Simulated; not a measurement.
# Rb4Cd3PbF12 (Pb on 25 % of the Cd sites, one arrangement): spectral function in the small cell's zone

Aim: the bands of Rb4Cd3PbF12 (Pb on 25 % of the Cd sites, one arrangement) unfolded onto the small cell's zone, to see what the second element does to them. Spin–orbit coupling is left out of the bands unless a step names it.

Program: an electronic-structure code. Level of theory: DFT, PBEsol, plane-wave PAW, default files, scalar-relativistic. Results are calculated unless marked as measured.

The structure was built from a prototype and need not be the compound's stable phase.

## 1. Set-up

Symmetry: Im-3m, No. 229, cubic system. The conventional cell has a = 8.959 Å, b = 8.959 Å, c = 8.959 Å, α = 90.00°, β = 90.00°, γ = 90.00°. Nearest to Pb lie 6 F at 2.24 Å. Nearest to Cd lie 6 F at 2.24 Å. Nearest to Rb lie 12 F at 3.17 Å. F has 1 Pb at 2.24 Å and 1 Cd at 2.24 Å and 4 Rb at 3.17 Å nearest. Nearest to F lie 2 Cd at 2.24 Å and 4 Rb at 3.17 Å. It derives from RbCdF3. How the cell was made: substitutional alloy; site: Cd; solute: Pb; fraction 0.25; sites picked by the rule 'clustered', which a small cell need not show; lattice typed at the start. Farther neighbours and most contacts between anions are not listed.

## 2. Relaxation

Atoms near a foreign or missing neighbour move off the ideal sites, so they are relaxed first.

input.yaml reads:

```yaml
crystal:
  lattice:
    - [4.4795726388, -4.4795726388, -4.4795726388]
    - [-4.4795726388, 4.4795726388, -4.4795726388]
    - [4.4795726388, 4.4795726388, 4.4795726388]
  atoms:
    - { symbol: Pb, position: [0.5, 0.5, 0.5] }
    - { symbol: Cd, position: [0.0, 0.0, 0.5] }
    - { symbol: Cd, position: [0.0, 0.5, 0.0] }
    - { symbol: Cd, position: [0.5, 0.0, 0.0] }
    - { symbol: Rb, position: [0.5, 0.5, 0.0] }
    - { symbol: Rb, position: [0.0, 0.0, 0.0] }
    - { symbol: Rb, position: [0.0, 0.5, 0.5] }
    - { symbol: Rb, position: [0.5, 0.0, 0.5] }
    - { symbol: F, position: [0.75, 0.75, 0.5] }
    - { symbol: F, position: [0.25, 0.25, 0.5] }
    - { symbol: F, position: [0.25, 0.75, 0.0] }
    - { symbol: F, position: [0.75, 0.25, 0.0] }
    - { symbol: F, position: [0.5, 0.25, 0.25] }
    - { symbol: F, position: [0.0, 0.75, 0.25] }
    - { symbol: F, position: [0.0, 0.25, 0.75] }
    - { symbol: F, position: [0.5, 0.75, 0.75] }
    - { symbol: F, position: [0.25, 0.5, 0.25] }
    - { symbol: F, position: [0.75, 0.0, 0.25] }
    - { symbol: F, position: [0.75, 0.5, 0.75] }
    - { symbol: F, position: [0.25, 0.0, 0.75] }
kpoints:
  mp_grid: { grid: [4, 4, 4] }
scf:
  occupations: { method: fermi_dirac, width: 0.02 }
  n_extra_bands: 16
hamiltonian:
  xc: pbesol
  pseudopotentials: { kind: paw }
output:
  forces: true
relax:
  f_tol: 0.04
  max_steps: 40
```

The run is started by

```bash
$ dft run input.yaml --threads 4 --pin off --max-ram 14336MiB --backend cpu --events-out ev --progress --plain --runs-dir out
```

Numbers of over 12 decimals in the logs are rounded to 6 here.

Log:

```text
scf.n_extra_bands = 16 over 97 filled bands (N_el = 194.0): the run solves 113 bands
Engine: dft, aarch64-unknown-linux-gnu
Pseudopotentials: kind: paw
Pseudopotential: Pb, paw, valence charge 14, recommended cutoff 420 eV (normal), Pb.paw
Pseudopotential: Cd, paw, valence charge 20, recommended cutoff 420 eV (normal), Cd.paw
Pseudopotential: Rb, paw, valence charge 9, recommended cutoff 420 eV (normal), Rb.paw
Pseudopotential: F, paw, valence charge 7, recommended cutoff 420 eV (normal), F.paw
Functional definition: PBEsol
  exchange = pbesol_x
  correlation = pbesol_c
Crystal: 20 atoms, lattice volume = 359.559 Å³
Basis set: ecut = 420 eV, 7011 PW (Γ), exchange–correlation on 108×108×108 points (8 copies of the dense FFT grid, shifted against one another)
Bands: 113, of which v1, the nominal top of the filled ones, is band 97 counted from 1 (96 counted from 0)
Symmetry: 48 space group operations
Space group: Im-3m (ITA 229), of the structure as read, at distance tolerance 7.1e-5 Å
k-points: 8 of 64
Non-local potential: Pb, projectors of the file, l = 0: 2, l = 1: 2, l = 2: 2, l = 3: 2
Non-local potential: Cd, projectors of the file, l = 0: 3, l = 1: 2, l = 2: 2, l = 3: 1
Non-local potential: Rb, projectors of the file, l = 0: 3, l = 1: 2, l = 2: 2
Non-local potential: F, projectors of the file, l = 0: 2, l = 1: 2, l = 2: 1
PAW form: soft (Blöchl's): semilocal exchange-correlation on the pseudo side does not see the compensation charge
PAW frozen core: Pb, regenerated for the run's functional, and the local potential with it (the file was generated under x = pbe(κ = 0.804, μ = 0.219515), c = pbe(β = 0.066725))
PAW frozen core: Cd, regenerated for the run's functional, and the local potential with it (the file was generated under x = pbe(κ = 0.804, μ = 0.219515), c = pbe(β = 0.066725))
PAW frozen core: Rb, regenerated for the run's functional, and the local potential with it (the file was generated under x = pbe(κ = 0.804, μ = 0.219515), c = pbe(β = 0.066725))
PAW frozen core: F, regenerated for the run's functional, and the local potential with it (the file was generated under x = pbe(κ = 0.804, μ = 0.219515), c = pbe(β = 0.066725))
PAW one-centre angular grid: Pb, 590 points (default); XC on 64 Gauss nodes
PAW one-centre angular grid: Cd, 590 points (default); XC on 64 Gauss nodes
PAW one-centre angular grid: Rb, 110 points (default); XC on 64 Gauss nodes
PAW one-centre angular grid: F, 110 points (default); XC on 64 Gauss nodes
Initial density: superposition of atomic densities (neutral atoms: chi_scale 0, normalization atom), corrected by the library's trained network
Initial wavefunctions: pseudopotential atomic-orbital guess
Functional: x = pbesol(κ = 0.804, μ = 0.123457), c = pbesol(β = 0.046)
SCF iter   1: F=—  HF=-58794.959094 eV  |F-HF|=—  |Δ(HF+E_count)|=         —  Δρ=1.29e-2  dr2=4.01e-1  ethr=1.77e-3  ⟨swp⟩=6.8  Hψ=3466  notcnv=0  defer=11
preconditioner: auto → Resta (q_TF=auto, 2.462 Å⁻¹)  ε∞=3.7  [insulator: Δε(μ)=2.404 eV  Ē_g=15.523 eV  σ=0.020 eV  W_gap=1.00  n_scr=86 (ndim 8)  ℏωp=25.5 eV  f_vac=0.095  D(μ)=0.00/eV (n_scr^D=0)  ε∞_Penn≈3.7]
SCF iter   2: F=—  HF=-58794.854280 eV  |F-HF|=—  |Δ(HF+E_count)|=   1.05e-1  Δρ=3.14e-3  dr2=1.51e-2  ethr=2.07e-4  ⟨swp⟩=2.5  Hψ=1749  notcnv=0  defer=75
SCF iter   3: F=—  HF=-58794.851317 eV  |F-HF|=—  |Δ(HF+E_count)|=   2.96e-3  Δρ=9.98e-4  dr2=2.54e-3  ethr=7.79e-6  ⟨swp⟩=2.2  Hψ=1525  notcnv=0  defer=75
SCF iter   4: F=—  HF=-58794.851352 eV  |F-HF|=—  |Δ(HF+E_count)|=   3.55e-5  Δρ=2.73e-4  dr2=2.16e-4  ethr=1.31e-6  ⟨swp⟩=2.0  Hψ=1381  notcnv=0  defer=75
iter 5 did not close the SCF: its close was put off for the readings that it lacked (scf_convergence_deferred on its scf_iter line)
SCF iter   5: F=-58794.851417 eV  HF=-58794.851408 eV  |F-HF|=8.99e-6  |Δ(HF+E_count)|=   5.52e-5  Δρ=8.98e-5  dr2=1.92e-5  ethr=1.11e-7  ⟨swp⟩=2.0  Hψ=1245  notcnv=0  defer=75
SCF iter   6: F=-58794.851417 eV  HF=-58794.851423 eV  |F-HF|=5.86e-6  |Δ(HF+E_count)|=   1.53e-5  Δρ=6.24e-5  dr2=9.17e-6  ethr=9.92e-9  ⟨swp⟩=2.8  Hψ=3197  notcnv=0
SCF 1 converged in 6 iterations: F = -58794.851417 eV  dr2 = 9.17e-6
  greatest PAW one-centre occupation: 1.000 electrons in one spin orbital (limit 2), on the Cd atom at site 2 (counted from 0), in its partial waves of l = 1
relax step   1: F+E_penalty+E_count = -58794.85141706 eV  Δ(F+E_penalty+E_count) = +0.000e0 eV  max|allowed force component| = 1.512e0 eV/Å  Δτ_max = 0.0000 Å  (6 SCF iters, dr2 threshold 4.00e-5 eV, accepted)
Initial density: handed on by an earlier stage of this run
Initial wavefunctions: those handed on with the density
iter 1 solved again at ethr=8.20e-5 eV; its pass at ethr=3.10e-3 eV (dr2=1.59e-1 eV) is discarded
SCF iter   1: F=—  HF=-58795.339875 eV  |F-HF|=—  |Δ(HF+E_count)|=         —  Δρ=1.15e-2  dr2=1.61e-1  ethr=8.20e-5  ⟨swp⟩=1.9  Hψ=3556  notcnv=0  defer=55
preconditioner: auto → Resta (q_TF=auto, 2.462 Å⁻¹)  ε∞=3.7  [insulator: Δε(μ)=3.331 eV  Ē_g=15.562 eV  σ=0.020 eV  W_gap=1.00  n_scr=86 (ndim 8)  ℏωp=25.5 eV  f_vac=0.086  D(μ)=0.00/eV (n_scr^D=0)  ε∞_Penn≈3.7]
SCF iter   2: F=—  HF=-58795.291932 eV  |F-HF|=—  |Δ(HF+E_count)|=   4.79e-2  Δρ=5.63e-3  dr2=3.28e-2  ethr=8.20e-5  ⟨swp⟩=2.1  Hψ=1315  notcnv=0  defer=55
SCF iter   3: F=—  HF=-58795.282445 eV  |F-HF|=—  |Δ(HF+E_count)|=   9.49e-3  Δρ=1.42e-3  dr2=3.60e-3  ethr=1.69e-5  ⟨swp⟩=2.0  Hψ=1519  notcnv=0  defer=71
SCF iter   4: F=—  HF=-58795.281604 eV  |F-HF|=—  |Δ(HF+E_count)|=   8.41e-4  Δρ=4.36e-4  dr2=1.28e-4  ethr=1.85e-6  ⟨swp⟩=2.0  Hψ=1466  notcnv=0  defer=71
SCF iter   5: F=-58795.281610 eV  HF=-58795.281615 eV  |F-HF|=4.68e-6  |Δ(HF+E_count)|=   1.05e-5  Δρ=6.49e-5  dr2=9.88e-6  ethr=5.15e-8  ⟨swp⟩=2.0  Hψ=3016  notcnv=0
SCF 2 converged in 5 iterations: F = -58795.281610 eV  dr2 = 9.88e-6
relax step   2: F+E_penalty+E_count = -58795.28161001 eV  Δ(F+E_penalty+E_count) = -4.302e-1 eV  max|allowed force component| = 1.097e-1 eV/Å  Δτ_max = 0.1010 Å  (5 SCF iters, dr2 threshold 1.00e-4 eV, accepted)
SCF iter   1: F=—  HF=-58795.284172 eV  |F-HF|=—  |Δ(HF+E_count)|=         —  Δρ=7.62e-4  dr2=6.80e-4  ethr=3.48e-6  ⟨swp⟩=4.4  Hψ=1933  notcnv=0  defer=80
preconditioner: auto → Resta (q_TF=auto, 2.462 Å⁻¹)  ε∞=3.7  [insulator: Δε(μ)=3.256 eV  Ē_g=15.567 eV  σ=0.020 eV  W_gap=1.00  n_scr=86 (ndim 8)  ℏωp=25.5 eV  f_vac=0.087  D(μ)=0.00/eV (n_scr^D=0)  ε∞_Penn≈3.7]
SCF iter   2: F=—  HF=-58795.283948 eV  |F-HF|=—  |Δ(HF+E_count)|=   2.23e-4  Δρ=3.71e-4  dr2=1.34e-4  ethr=3.51e-7  ⟨swp⟩=2.0  Hψ=1456  notcnv=0  defer=80
SCF iter   3: F=—  HF=-58795.283881 eV  |F-HF|=—  |Δ(HF+E_count)|=   6.69e-5  Δρ=1.03e-4  dr2=1.54e-5  ethr=6.90e-8  ⟨swp⟩=2.1  Hψ=1465  notcnv=0  defer=80
SCF iter   4: F=—  HF=-58795.283790 eV  |F-HF|=—  |Δ(HF+E_count)|=   9.14e-5  Δρ=2.66e-5  dr2=4.69e-7  ethr=7.92e-9  ⟨swp⟩=2.0  Hψ=1471  notcnv=0  defer=80
SCF iter   5: F=-58795.283790 eV  HF=-58795.283790 eV  |F-HF|=2.70e-8  |Δ(HF+E_count)|=   1.50e-8  Δρ=4.01e-6  dr2=3.87e-8  ethr=5.15e-11  ⟨swp⟩=4.0  Hψ=2886  notcnv=0
SCF 3 converged in 5 iterations: F = -58795.283790 eV  dr2 = 3.87e-8
  greatest PAW one-centre occupation: 1.000 electrons in one spin orbital (limit 2), on the Cd atom at site 1 (counted from 0), in its partial waves of l = 1
relax step   3: F+E_penalty+E_count = -58795.28379000 eV  Δ(F+E_penalty+E_count) = -2.180e-3 eV  max|allowed force component| = 1.244e-3 eV/Å  Δτ_max = 0.0065 Å  (5 SCF iters, accepted)
SCF converged after 5 iterations
Free energy (F): -58795.283790 eV
Harris-Foulkes:  -58795.283790 eV  (|F-HF|=2.70e-8)
Internal energy: -58795.283790 eV  (E = F + TS)
E sigma→0 (E₀):  -58795.283790 eV
Fermi energy:    6.922738 eV
--- Per-component energies (eV) ---
  E_band       = -2198.914851
  E_kinetic    = 5048.163986
  E_local      = -23556.062665  (includes V_loc(G=0)·N_el)
  E_nonlocal   = 2056.957286
  E_hartree    = 9857.048892
  E_xc         = -2206.534013
  E_vxc        = -2557.980615  (∫ρ·V_xc dr)
  E_paw        = -34902.920374  (= ΣΔE_a)
  E_vpaw       = -2904.100335  (= ΣTr[D̂ρ^β])
  E_aug_tail   = 0.024350  (compensation charges beyond the density's cutoff)
  E_ewald      = -15094.053242
  E_core_change = 2.091990  (= ΣΔE_core)
  E_smearing   = -0.000000  (= −TS)
  E_closure    = 0.000000  (closes the sum)
  Σ components = -58795.283790   (vs F -58795.283790, Δ=0.00e0)
--- Forces (eV/Å), atoms counted from 1 ---
  atom   1  Pb    -0.00000000     0.00000000     0.00000000
  atom   2  Cd    -0.00000000    -0.00000000    -0.00000000
  atom   3  Cd     0.00000000     0.00000000     0.00000000
  atom   4  Cd     0.00000000    -0.00000000     0.00000000
  atom   5  Rb     0.00000000     0.00000000     0.00000000
  atom   6  Rb     0.00000000     0.00000000    -0.00000000
  atom   7  Rb     0.00000000     0.00000000    -0.00000000
  atom   8  Rb     0.00000000    -0.00000000     0.00000000
  atom   9  F      0.00000000    -0.00000000     0.00124404
  atom  10  F     -0.00000000     0.00000000    -0.00124404
  atom  11  F     -0.00000000     0.00000000     0.00000000
  atom  12  F      0.00000000    -0.00000000     0.00000000
  atom  13  F     -0.00000000     0.00124404     0.00000000
  atom  14  F      0.00000000     0.00000000     0.00000000
  atom  15  F     -0.00000000     0.00000000    -0.00000000
  atom  16  F      0.00000000    -0.00124404     0.00000000
  atom  17  F      0.00124404     0.00000000    -0.00000000
  atom  18  F     -0.00000000    -0.00000000    -0.00000000
  atom  19  F     -0.00124404    -0.00000000    -0.00000000
  atom  20  F     -0.00000000     0.00000000    -0.00000000
  max |Σ_I F_I| component: 1.68e-18 eV/Å
--- Relaxed structure (3 steps of the walk, 3 accepted, 0 SCFs on fresh bases) ---
  F+E_penalty+E_count = -58795.28379000 eV   max|allowed force component| = 1.244e-3 eV/Å
  atoms:
    - { symbol: Pb, position: [0.5, 0.5, 0.5] }
    - { symbol: Cd, position: [0.0, 0.0, 0.5] }
    - { symbol: Cd, position: [0.0, 0.5, 0.0] }
    - { symbol: Cd, position: [0.5, 0.0, 0.0] }
    - { symbol: Rb, position: [0.5, 0.5, -1.694227512165443e-19] }
    - { symbol: Rb, position: [-2.517138018074376e-19, -4.2113655302398237e-19, -1.6942275121654418e-19] }
    - { symbol: Rb, position: [-2.5171380180743693e-19, 0.5, 0.5] }
    - { symbol: Rb, position: [0.5, -4.2113655302398314e-19, 0.5] }
    - { symbol: F, position: [0.760539, 0.760539, 0.5] }
    - { symbol: F, position: [0.239461, 0.239461, 0.5] }
    - { symbol: F, position: [0.25, 0.75, 0.0] }
    - { symbol: F, position: [0.75, 0.25, 0.0] }
    - { symbol: F, position: [0.5, 0.239461, 0.239461] }
    - { symbol: F, position: [0.0, 0.75, 0.25] }
    - { symbol: F, position: [0.0, 0.25, 0.75] }
    - { symbol: F, position: [0.5, 0.760539, 0.760539] }
    - { symbol: F, position: [0.239461, 0.5, 0.239461] }
    - { symbol: F, position: [0.75, 0.0, 0.25] }
    - { symbol: F, position: [0.760539, 0.5, 0.760539] }
    - { symbol: F, position: [0.25, 0.0, 0.75] }
```

Run time: 11 s. Hardware: 4 threads of Arm Neoverse V2, shared host; peak memory 1.2 GiB; 42 s of CPU time.

Step by step:

```tsv
step	energy less that of the first step (eV)	largest force component (eV/Å)
1	0.0000	1.5124
2	-0.4302	0.1097
3	-0.4324	0.0012
```

Forces are held to the 48 operations that the run works with; a distortion that breaks them can't arise in this run.

The atoms that moved most (Å):

```tsv
atom	dx	dy	dz	length
F17	-0.094	0.000	0.000	0.094
F10	0.000	0.000	0.094	0.094
F13	0.000	-0.094	0.000	0.094
F16	0.000	0.094	0.000	0.094
F9	0.000	0.000	-0.094	0.094
F19	0.094	0.000	0.000	0.094
```

Final coordinates:

```cif
data_structure
_symmetry_space_group_name_H-M 'P 1'
_symmetry_Int_Tables_number 1
_cell_length_a 7.7588
_cell_length_b 7.7588
_cell_length_c 7.7588
_cell_angle_alpha 109.471
_cell_angle_beta 109.471
_cell_angle_gamma 109.471
_cell_volume 359.56
loop_
_atom_site_label
_atom_site_type_symbol
_atom_site_fract_x
_atom_site_fract_y
_atom_site_fract_z
_atom_site_occupancy
Pb1 Pb 0.50000 0.50000 0.50000 1
Cd2 Cd 0.00000 0.00000 0.50000 1
Cd3 Cd 0.00000 0.50000 0.00000 1
Cd4 Cd 0.50000 0.00000 0.00000 1
Rb5 Rb 0.50000 0.50000 0.00000 1
Rb6 Rb 0.00000 0.00000 0.00000 1
Rb7 Rb 0.00000 0.50000 0.50000 1
Rb8 Rb 0.50000 0.00000 0.50000 1
F9 F 0.76054 0.76054 0.50000 1
F10 F 0.23946 0.23946 0.50000 1
F11 F 0.25000 0.75000 0.00000 1
F12 F 0.75000 0.25000 0.00000 1
F13 F 0.50000 0.23946 0.23946 1
F14 F 0.00000 0.75000 0.25000 1
F15 F 0.00000 0.25000 0.75000 1
F16 F 0.50000 0.76054 0.76054 1
F17 F 0.23946 0.50000 0.23946 1
F18 F 0.75000 0.00000 0.25000 1
F19 F 0.76054 0.50000 0.76054 1
F20 F 0.25000 0.00000 0.75000 1
```

This step gave:

```yaml
free_energy: -58795.2838 eV
fermi_energy: 6.923 eV
gap_by_band_count: 3.259 eV
symmetry_operations: 48
```

The relaxation ends 22 meV an atom lower, with a largest force component of 0.0012 eV/Å.

[end of part 1 of 3]

[Logs are printed without paths, hosts, clocks, repeated set-up lines and the standing remarks that a program may print on its own settings, such as how far it seeks lower states.]

[Hosts, paths, dates, database ids (printed as entryN), source tags and the programs' standing remarks are cut or masked in the printed files.]

[Maps of the electrostatic potential energy from the program leave out the sawtooth potential of an applied field or a dipole correction, so their vacuum need not be flat; work functions include it.]
